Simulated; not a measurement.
# B on Cu(100): change of the work function

Wanted: Δφ(θ) for B/Cu(100), starting from the top site.

Method: plane-wave DFT, PBE-D3(BJ), built-in PAW, in the first sound run; inputs show where later runs differ.

## Step 1: The structure

The cell holds 4 atoms: 4 Cu. Its edges and angles: a = 2.553 Å, b = 2.553 Å, c = 23.415 Å, α = 90.0°, β = 90.0°, γ = 90.0°. Vacuum lies along c.

## Step 2: The clean slab

The bare slab comes first, as the zero from which every change is counted. The two lowest layers are held at bulk places and the upper ones relax. The dipole correction removes the false field that a one-sided slab makes across the periodic vacuum, so each face gets a flat vacuum level of its own.

Contents of input.yaml:

```yaml
crystal:
  lattice:
    - [2.5526554801, 0.0, 0.0]
    - [0.0, 2.5526554801, 0.0]
    - [0.0, 0.0, 23.415]
  atoms:
    - { symbol: Cu, position: [0.5, 0.5, 0.3843689942] }
    - { symbol: Cu, position: [0.0, 0.0, 0.4614563314] }
    - { symbol: Cu, position: [0.5, 0.5, 0.5385436686] }
    - { symbol: Cu, position: [0.0, 0.0, 0.6156310058] }
kpoints:
  mp_grid: { grid: [12, 12, 1] }
hamiltonian:
  xc: pbe
  dispersion: d3bj
scf:
  occupations: { method: fermi_dirac, width: 0.1 }
  convergence: { dr2_threshold: 1.0e-08 }
efield:
  axis: 3
  dipole_correction: true
  ramp_position: 0.97
  ramp_width: 0.06
relax:
  f_tol: 0.02
  max_steps: 60
  constraints: [{ sites: [0, 1] }]
output:
  write_potential: true
  write_density: true
  volumetric_format: npy
```

Launch:

```sh
> dft run input.yaml --threads 4 --pin off --max-ram 12288MiB --backend cpu --events-out ev --progress --plain --runs-dir out
```

Numbers of over 12 decimals in the logs are rounded to 6 here.

Log:

```text
Engine: dft, aarch64-unknown-linux-gnu
Pseudopotentials: kind: paw
Pseudopotential: Cu, paw, valence charge 19, recommended cutoff 420 eV (normal), Cu.paw
Functional definition: PBE
  parameter kappa = 0.804
  parameter beta = 0.066725
  exchange = pbe_x(kappa = kappa, mu = beta*pi^2/3)
  correlation = pbe_c(beta = beta)
Crystal: 4 atoms, lattice volume = 152.573 Å³
Basis set: ecut = 420 eV, 3011 PW (Γ), exchange–correlation on 36×36×320 points (8 copies of the dense FFT grid, shifted against one another)
Bands: 46, of which v1, the nominal top of the filled ones, is band 38 counted from 1 (37 counted from 0)
Symmetry: 8 space group operations
k-points: 28 of 144
Non-local potential: Cu, projectors of the file, l = 0: 3, l = 1: 2, l = 2: 3, l = 3: 1
PAW form: soft (Blöchl's): semilocal exchange-correlation on the pseudo side does not see the compensation charge
PAW one-centre angular grid: Cu, 590 points (default); XC on 64 Gauss nodes
Initial density: superposition of atomic densities (neutral atoms: chi_scale 0, normalization atom), corrected by the library's trained network
Initial wavefunctions: pseudopotential atomic-orbital guess
Functional: x = pbe(κ = 0.804, μ = 0.219515), c = pbe(β = 0.066725)
SCF iter   1: F=—  HF=-26501.109666 eV  |F-HF|=—  |Δ(HF+E_count)|=         —  Δρ=1.44e-3  dr2=1.11e-2  ethr=1.77e-3  p=-0.000 e·Å  D=-7.17e-15 V/Å  ΔV_dip=0.00 eV  dr2_dipole=9.36e-9  V_vac-E_F(+/−)=4.49/4.49 eV  ⟨swp⟩=8.7  Hψ=5648  notcnv=0  defer=4
efield: sawtooth ramp at fractional position 0.9700 (set: `efield.ramp_position`, or a place that a band, a saddle search or an elastic batch's reference lends), width 0.0600; the density the first Hamiltonian is built on has a dipole p = -0.000 e·Å; the dipole correction subtracts the counter field D = -7.17e-15 V/Å, which shifts the + side's vacuum level by +0.00 eV against the − side's; the planar-averaged density in the ramp window peaks in size at 3.2e-5 e/Å³
preconditioner: auto → LDOS  [metal: Δε(μ)=0.060 eV  Ē_g=8.062 eV  σ=0.100 eV  W_gap=0.15  n_scr=18 (ndim 8)  ℏωp=19.9 eV  f_vac=0.639  D(μ)=1.29/eV (n_scr^D=8)  β→1.0]
SCF iter   2: F=—  HF=-26501.114584 eV  |F-HF|=—  |Δ(HF+E_count)|=   4.92e-3  Δρ=1.83e-3  dr2=4.23e-3  ethr=1.46e-5  p=-0.000 e·Å  D=-6.15e-6 V/Å  ΔV_dip=0.00 eV  dr2_dipole=9.00e-8  V_vac-E_F(+/−)=4.58/4.58 eV  ⟨swp⟩=2.9  Hψ=2867  notcnv=0  defer=39
SCF iter   3: F=—  HF=-26501.114288 eV  |F-HF|=—  |Δ(HF+E_count)|=   2.96e-4  Δρ=1.46e-3  dr2=1.64e-3  ethr=5.57e-6  p=-0.000 e·Å  D=-3.99e-5 V/Å  ΔV_dip=0.00 eV  dr2_dipole=2.09e-7  V_vac-E_F(+/−)=4.57/4.57 eV  ⟨swp⟩=2.5  Hψ=2210  notcnv=0  defer=39
SCF iter   4: F=—  HF=-26501.113862 eV  |F-HF|=—  |Δ(HF+E_count)|=   4.26e-4  Δρ=1.91e-4  dr2=1.24e-4  ethr=2.16e-6  p=0.000 e·Å  D=2.29e-5 V/Å  ΔV_dip=-0.00 eV  dr2_dipole=3.77e-9  V_vac-E_F(+/−)=4.57/4.57 eV  ⟨swp⟩=2.0  Hψ=1832  notcnv=0  defer=39
SCF iter   5: F=—  HF=-26501.113875 eV  |F-HF|=—  |Δ(HF+E_count)|=   1.21e-5  Δρ=1.10e-4  dr2=2.44e-5  ethr=1.63e-7  p=-0.000 e·Å  D=-1.13e-5 V/Å  ΔV_dip=0.00 eV  dr2_dipole=1.50e-9  V_vac-E_F(+/−)=4.58/4.58 eV  ⟨swp⟩=2.1  Hψ=1761  notcnv=0  defer=39
SCF iter   6: F=—  HF=-26501.113867 eV  |F-HF|=—  |Δ(HF+E_count)|=   7.22e-6  Δρ=1.05e-4  dr2=1.04e-5  ethr=3.21e-8  p=0.000 e·Å  D=2.18e-5 V/Å  ΔV_dip=-0.00 eV  dr2_dipole=1.21e-8  V_vac-E_F(+/−)=4.58/4.58 eV  ⟨swp⟩=2.0  Hψ=1843  notcnv=0  defer=39
SCF iter   7: F=—  HF=-26501.113862 eV  |F-HF|=—  |Δ(HF+E_count)|=   4.87e-6  Δρ=2.78e-5  dr2=8.10e-7  ethr=1.37e-8  p=0.000 e·Å  D=4.93e-6 V/Å  ΔV_dip=-0.00 eV  dr2_dipole=2.35e-11  V_vac-E_F(+/−)=4.58/4.58 eV  ⟨swp⟩=2.1  Hψ=1738  notcnv=0  defer=39
SCF iter   8: F=—  HF=-26501.113872 eV  |F-HF|=—  |Δ(HF+E_count)|=   9.89e-6  Δρ=2.02e-5  dr2=4.10e-7  ethr=1.07e-9  p=0.000 e·Å  D=3.52e-6 V/Å  ΔV_dip=-0.00 eV  dr2_dipole=2.39e-9  V_vac-E_F(+/−)=4.58/4.58 eV  ⟨swp⟩=2.0  Hψ=1851  notcnv=0  defer=39
SCF iter   9: F=—  HF=-26501.113872 eV  |F-HF|=—  |Δ(HF+E_count)|=   1.27e-7  Δρ=8.57e-6  dr2=8.09e-8  ethr=5.39e-10  p=0.000 e·Å  D=5.31e-7 V/Å  ΔV_dip=-0.00 eV  dr2_dipole=3.70e-10  V_vac-E_F(+/−)=4.58/4.58 eV  ⟨swp⟩=2.0  Hψ=1812  notcnv=0  defer=39
SCF iter  10: F=-26501.113872 eV  HF=-26501.113872 eV  |F-HF|=5.54e-8  |Δ(HF+E_count)|=   3.77e-8  Δρ=1.16e-6  dr2=1.63e-9  ethr=1.32e-11  p=0.000 e·Å  D=2.44e-7 V/Å  ΔV_dip=-0.00 eV  dr2_dipole=7.46e-12  V_vac-E_F(+/−)=4.58/4.58 eV  ⟨swp⟩=8.1  Hψ=9221  notcnv=0
SCF 1 converged in 10 iterations: F = -26501.113872 eV  dr2 = 1.63e-9
  greatest PAW one-centre occupation: 1.000 electrons in one spin orbital (limit 2), on the Cu atom at site 3 (counted from 0), in its partial waves of l = 0
relax step   1: F+E_penalty+E_count = -26501.11387245 eV  Δ(F+E_penalty+E_count) = +0.000e0 eV  max|allowed force component| = 2.534e-1 eV/Å  Δτ_max = 0.0000 Å  (10 SCF iters, accepted)
Initial density: handed on by an earlier stage of this run
Initial wavefunctions: those handed on with the density
iter 1 solved again at ethr=7.27e-6 eV; its pass at ethr=3.10e-3 eV (dr2=5.53e-3 eV) is discarded
SCF iter   1: F=—  HF=-26501.121704 eV  |F-HF|=—  |Δ(HF+E_count)|=         —  Δρ=2.40e-3  dr2=5.22e-3  ethr=7.27e-6  p=-0.000 e·Å  D=-1.22e-6 V/Å  ΔV_dip=0.00 eV  dr2_dipole=1.25e-4  V_vac-E_F(+/−)=4.58/4.58 eV  ⟨swp⟩=2.1  Hψ=4250  notcnv=0  defer=52
efield: sawtooth ramp at fractional position 0.9700 (set: `efield.ramp_position`, or a place that a band, a saddle search or an elastic batch's reference lends), width 0.0600; the density the first Hamiltonian is built on has a dipole p = -0.000 e·Å; the dipole correction subtracts the counter field D = -1.22e-6 V/Å, which shifts the + side's vacuum level by +0.00 eV against the − side's; the planar-averaged density in the ramp window peaks in size at 2.6e-5 e/Å³
preconditioner: auto → LDOS  [metal: Δε(μ)=0.117 eV  Ē_g=8.151 eV  σ=0.100 eV  W_gap=0.28  n_scr=18 (ndim 8)  ℏωp=19.9 eV  f_vac=0.640  D(μ)=1.27/eV (n_scr^D=8)  β→1.0]
SCF iter   2: F=—  HF=-26501.122266 eV  |F-HF|=—  |Δ(HF+E_count)|=   5.62e-4  Δρ=3.48e-3  dr2=1.17e-2  ethr=6.86e-6  p=-0.001 e·Å  D=-1.35e-3 V/Å  ΔV_dip=0.03 eV  dr2_dipole=1.55e-4  V_vac-E_F(+/−)=4.62/4.59 eV  ⟨swp⟩=2.1  Hψ=2365  notcnv=0  defer=52  recentre
SCF iter   3: F=—  HF=-26501.120575 eV  |F-HF|=—  |Δ(HF+E_count)|=   1.69e-3  Δρ=1.86e-3  dr2=3.69e-3  ethr=6.86e-6  p=0.000 e·Å  D=3.22e-4 V/Å  ΔV_dip=-0.01 eV  dr2_dipole=1.63e-4  V_vac-E_F(+/−)=4.57/4.58 eV  ⟨swp⟩=2.1  Hψ=2309  notcnv=0  defer=52
[...]
SCF iter   8: F=—  HF=-26501.119922 eV  |F-HF|=—  |Δ(HF+E_count)|=   4.53e-7  Δρ=9.23e-6  dr2=8.73e-8  ethr=4.12e-10  p=0.000 e·Å  D=4.10e-4 V/Å  ΔV_dip=-0.01 eV  dr2_dipole=3.58e-10  V_vac-E_F(+/−)=4.58/4.59 eV  ⟨swp⟩=2.0  Hψ=1816  notcnv=0  defer=52
SCF iter   9: F=-26501.119922 eV  HF=-26501.119922 eV  |F-HF|=4.94e-8  |Δ(HF+E_count)|=   4.88e-8  Δρ=2.32e-6  dr2=7.43e-9  ethr=1.32e-11  p=0.000 e·Å  D=4.11e-4 V/Å  ΔV_dip=-0.01 eV  dr2_dipole=3.58e-12  V_vac-E_F(+/−)=4.58/4.59 eV  ⟨swp⟩=8.1  Hψ=9170  notcnv=0
SCF 2 converged in 9 iterations: F = -26501.119922 eV  dr2 = 7.43e-9
  greatest PAW one-centre occupation: 1.000 electrons in one spin orbital (limit 2), on the Cu atom at site 0 (counted from 0), in its partial waves of l = 0
relax step   2: F+E_penalty+E_count = -26501.11992247 eV  Δ(F+E_penalty+E_count) = -6.050e-3 eV  max|allowed force component| = 1.592e-1 eV/Å  Δτ_max = 0.0354 Å  (9 SCF iters, accepted)
SCF iter   1: F=—  HF=-26501.127690 eV  |F-HF|=—  |Δ(HF+E_count)|=         —  Δρ=3.72e-3  dr2=1.34e-2  ethr=1.52e-4  p=0.000 e·Å  D=4.10e-4 V/Å  ΔV_dip=-0.01 eV  dr2_dipole=6.40e-4  V_vac-E_F(+/−)=4.57/4.58 eV  ⟨swp⟩=4.6  Hψ=3185  notcnv=0  defer=52
efield: sawtooth ramp at fractional position 0.9700 (set: `efield.ramp_position`, or a place that a band, a saddle search or an elastic batch's reference lends), width 0.0600; the density the first Hamiltonian is built on has a dipole p = 0.000 e·Å; the dipole correction subtracts the counter field D = 4.10e-4 V/Å, which shifts the + side's vacuum level by -0.01 eV against the − side's; the planar-averaged density in the ramp window peaks in size at 2.4e-5 e/Å³
preconditioner: auto → LDOS  [metal: Δε(μ)=0.152 eV  Ē_g=8.182 eV  σ=0.100 eV  W_gap=0.35  n_scr=18 (ndim 8)  ℏωp=19.9 eV  f_vac=0.641  D(μ)=1.27/eV (n_scr^D=8)  β→1.0]
SCF iter   2: F=—  HF=-26501.129189 eV  |F-HF|=—  |Δ(HF+E_count)|=   1.50e-3  Δρ=5.56e-3  dr2=2.96e-2  ethr=1.76e-5  p=-0.001 e·Å  D=-1.29e-3 V/Å  ΔV_dip=0.03 eV  dr2_dipole=1.09e-4  V_vac-E_F(+/−)=4.62/4.59 eV  ⟨swp⟩=2.5  Hψ=2730  notcnv=0  defer=52  recentre
SCF iter   3: F=—  HF=-26501.125052 eV  |F-HF|=—  |Δ(HF+E_count)|=   4.14e-3  Δρ=2.96e-3  dr2=9.06e-3  ethr=1.76e-5  p=0.001 e·Å  D=1.06e-3 V/Å  ΔV_dip=-0.02 eV  dr2_dipole=2.94e-4  V_vac-E_F(+/−)=4.56/4.58 eV  ⟨swp⟩=2.1  Hψ=2399  notcnv=0  defer=52
SCF iter   4: F=—  HF=-26501.123411 eV  |F-HF|=—  |Δ(HF+E_count)|=   1.64e-3  Δρ=2.29e-4  dr2=9.83e-5  ethr=1.19e-5  p=0.001 e·Å  D=8.94e-4 V/Å  ΔV_dip=-0.02 eV  dr2_dipole=1.93e-5  V_vac-E_F(+/−)=4.56/4.58 eV  ⟨swp⟩=2.0  Hψ=1880  notcnv=0  defer=52
SCF iter   5: F=—  HF=-26501.123415 eV  |F-HF|=—  |Δ(HF+E_count)|=   4.03e-6  Δρ=2.58e-4  dr2=6.23e-5  ethr=1.29e-7  p=0.001 e·Å  D=1.04e-3 V/Å  ΔV_dip=-0.02 eV  dr2_dipole=1.09e-6  V_vac-E_F(+/−)=4.56/4.58 eV  ⟨swp⟩=3.1  Hψ=2637  notcnv=0  defer=52
SCF iter   6: F=—  HF=-26501.123417 eV  |F-HF|=—  |Δ(HF+E_count)|=   1.57e-6  Δρ=3.85e-5  dr2=1.78e-6  ethr=8.20e-8  p=0.001 e·Å  D=1.06e-3 V/Å  ΔV_dip=-0.02 eV  dr2_dipole=6.71e-8  V_vac-E_F(+/−)=4.56/4.58 eV  ⟨swp⟩=2.0  Hψ=1758  notcnv=0  defer=52
SCF iter   7: F=—  HF=-26501.123425 eV  |F-HF|=—  |Δ(HF+E_count)|=   8.73e-6  Δρ=4.56e-5  dr2=2.26e-6  ethr=2.35e-9  p=0.001 e·Å  D=1.05e-3 V/Å  ΔV_dip=-0.02 eV  dr2_dipole=9.17e-8  V_vac-E_F(+/−)=4.56/4.58 eV  ⟨swp⟩=2.4  Hψ=2300  notcnv=0  defer=52
SCF iter   8: F=—  HF=-26501.123426 eV  |F-HF|=—  |Δ(HF+E_count)|=   5.25e-7  Δρ=2.73e-5  dr2=7.78e-7  ethr=2.35e-9  p=0.001 e·Å  D=1.04e-3 V/Å  ΔV_dip=-0.02 eV  dr2_dipole=1.50e-8  V_vac-E_F(+/−)=4.56/4.58 eV  ⟨swp⟩=2.0  Hψ=1784  notcnv=0  defer=52
SCF iter   9: F=—  HF=-26501.123426 eV  |F-HF|=—  |Δ(HF+E_count)|=   2.54e-7  Δρ=3.89e-6  dr2=2.20e-8  ethr=1.02e-9  p=0.001 e·Å  D=1.04e-3 V/Å  ΔV_dip=-0.02 eV  dr2_dipole=9.32e-11  V_vac-E_F(+/−)=4.56/4.58 eV  ⟨swp⟩=2.0  Hψ=1760  notcnv=0  defer=52
SCF iter  10: F=—  HF=-26501.123426 eV  |F-HF|=—  |Δ(HF+E_count)|=   3.35e-8  Δρ=3.39e-6  dr2=1.20e-8  ethr=1.32e-11  p=0.001 e·Å  D=1.04e-3 V/Å  ΔV_dip=-0.02 eV  dr2_dipole=3.70e-10  V_vac-E_F(+/−)=4.56/4.58 eV  ⟨swp⟩=9.8  Hψ=8892  notcnv=0
SCF iter  11: F=-26501.123426 eV  HF=-26501.123426 eV  |F-HF|=3.86e-8  |Δ(HF+E_count)|=   7.62e-9  Δρ=1.40e-6  dr2=2.20e-9  ethr=1.32e-11  p=0.001 e·Å  D=1.04e-3 V/Å  ΔV_dip=-0.02 eV  dr2_dipole=6.82e-11  V_vac-E_F(+/−)=4.56/4.58 eV  ⟨swp⟩=8.9  Hψ=7792  notcnv=0
SCF 3 converged in 11 iterations: F = -26501.123426 eV  dr2 = 2.20e-9
relax step   3: F+E_penalty+E_count = -26501.12342614 eV  Δ(F+E_penalty+E_count) = -3.504e-3 eV  max|allowed force component| = 9.024e-3 eV/Å  Δτ_max = 0.0534 Å  (11 SCF iters, accepted)
NSCF: frozen V_eff on 28 k-points
the band table was solved once a step of the walk had ended and its energy, with any forces and stress, was formed, with the checks that follow a solve (7113 applications of the Hamiltonian). They found nothing against the state; the energy, forces and stress were not computed again (output.eigenvalues in the input reference)
WARN: The input density's exchange-correlation potential varies sharply where the density is thin. Do not read a vacuum level from v_tot or v_xc, or from such a field of the output density. On a cell that repeats whose density bears no net charge and no dipole along the vacuum's axis use v_es (v_loc + v_h of the components); under efield.dipole_correction with no amplitude use v_es + v_field, which holds any external [...]
SCF converged after 11 iterations
Free energy (F): -26501.123426 eV
Harris-Foulkes:  -26501.123426 eV  (|F-HF|=3.86e-8)
Internal energy: -26501.079518 eV  (E = F + TS)
E sigma→0 (E₀):  -26501.101472 eV
Entropy (-TS):   -0.043908 eV (-10.977 meV/atom)
Fermi energy:    2.079767 eV
Dipole field:    D = 0.001050 V/Å  (p = 0.000885 e·Å, saw-weighted, corrected)
Work function:   Φ+ = 4.5591 eV   Φ− = 4.5837 eV
Levels:          The Fermi level and band energies are counted from a zero that moves with the ramp; work functions are not
--- Per-component energies (eV) ---
  E_band       = -2538.255495
  E_kinetic    = 1198.989622
  E_local      = -171112.416809  (includes V_loc(G=0)·N_el)
  E_nonlocal   = 1566.499616
  E_hartree    = 84043.484846
  E_xc         = -355.524106
  E_vxc        = -458.531893  (∫ρ·V_xc dr)
  E_paw        = -6658.193942  (= ΣΔE_a)
  E_vpaw       = -1819.763539  (= ΣTr[D̂ρ^β])
  E_aug_tail   = 0.001126  (compensation charges beyond the density's cutoff)
  E_efield     = 0.000000  (sawtooth field / dipole correction)
  E_vefield    = 0.002244  (∫n·V_field dr)
  E_ewald      = 64817.718191
  E_disp       = -1.638064  (pairwise vdW)
  E_smearing   = -0.043908  (= −TS)
  E_closure    = -0.000000  (closes the sum)
  Σ components = -26501.123426   (vs F -26501.123426, Δ=0.00e0)
--- Forces (eV/Å), atoms counted from 1 ---
  atom   1  Cu     0.00000000     0.00000000     0.25023859
  atom   2  Cu     0.00000000     0.00000000    -0.25096754
  atom   3  Cu     0.00000000     0.00000000    -0.00827232
  atom   4  Cu     0.00000000     0.00000000     0.00902389
  max |Σ_I F_I| component: 2.26e-5 eV/Å
--- Band table (eV; the first three rows and the last of 28) ---
  k-point 0: bands = [... 34 lower, 0.3847, 0.6069, 0.6489, 0.6496, 0.6496, 1.6642, 3.3081, 6.4659, ... 4 higher]
  k-point 1: bands = [... 34 lower, 0.4556, 0.5069, 0.5398, 0.6039, 0.6807, 1.9486, 3.6394, 6.6210, ... 4 higher]
  k-point 2: bands = [... 34 lower, 0.4498, 0.4813, 0.5535, 0.6277, 0.6767, 2.5887, 4.4505, 7.0838, ... 4 higher]
  k-point 27: bands = [... 34 lower, 0.9842, 1.0291, 4.4718, 4.4718, 6.7788, 6.7788, 9.4959, 9.5078, ... 4 higher]
--- Relaxed structure (3 steps of the walk, 3 accepted, 0 SCFs on fresh bases) ---
  F+E_penalty+E_count = -26501.12342614 eV   max|allowed force component| = 9.024e-3 eV/Å
  atoms:
    - { symbol: Cu, position: [0.5, 0.5, 0.384369] }
    - { symbol: Cu, position: [0.0, 0.0, 0.461456] }
    - { symbol: Cu, position: [0.5, 0.5, 0.537531] }
    - { symbol: Cu, position: [0, 0.0, 0.611841] }
```

The job ended after 19 s (4 threads of Arm Neoverse V2, shared host; peak memory 0.5 GiB).

Relaxation path:

```tsv
step	energy less that of the first step (eV)	largest force component (eV/Å)
1	0.0000	0.2534
2	-0.0060	0.1592
3	-0.0096	0.0090
```

Forces are held to the 8 operations that the run works with; a distortion that breaks them can't arise in this run.

The atoms that moved most (Å):

```tsv
atom	dx	dy	dz	length
Cu4	0.000	0.000	-0.089	0.089
Cu3	0.000	0.000	-0.024	0.024
```

The relaxed structure:

```xyz
4
Lattice="2.5527 0.0000 0.0000 0.0000 2.5527 0.0000 0.0000 0.0000 23.4150" Properties=species:S:1:pos:R:3
Cu    1.2763    1.2763    9.0000
Cu    0.0000    0.0000   10.8050
Cu    1.2763    1.2763   12.5863
Cu    0.0000    0.0000   14.3263
```

Numbers from this step:

| Item | Value |
| --- | --- |
| energy at zero smearing | -26501.1015 eV |
| work function, upper face | 4.559 eV |
| work function, lower face | 4.584 eV |
| dipole along the normal | 8.85e-4 e·Å |
| step between the vacuum levels | -0.02461 eV |

Running mean over 1.805 Å of the planar mean; the ramp of the sawtooth is left out. The electron's electrostatic potential energy less the Fermi level by z:

```tsv
z (Å)	electron's electrostatic potential energy less the Fermi level (eV)
3	4.58
4	4.58
5	4.58
6	4.55
7	4.10
8	-1.44
9	-8.30
10	-8.73
11	-8.92
12	-9.06
13	-9.24
14	-8.96
15	-4.72
16	3.42
17	4.47
18	4.55
19	4.56
20	4.56
```

The relaxation took 3 steps and lowered the energy by 0.0096 eV; the largest force on the free atoms ends at 0.0090 eV/Å.

The work function of the upper face is 4.56 eV.

(Continued in part 2 of 5.)

[Logs are printed without paths, hosts, clocks, repeated set-up lines and the standing remarks that a program may print on its own settings, such as how far it seeks lower states.]

[Hosts, paths, dates, database ids (printed as entryN), source tags and the programs' standing remarks are cut or masked in the printed files.]

[Maps of the electrostatic potential energy from the program leave out the sawtooth potential of an applied field or a dipole correction, so their vacuum need not be flat; planar profiles and work functions include it.]
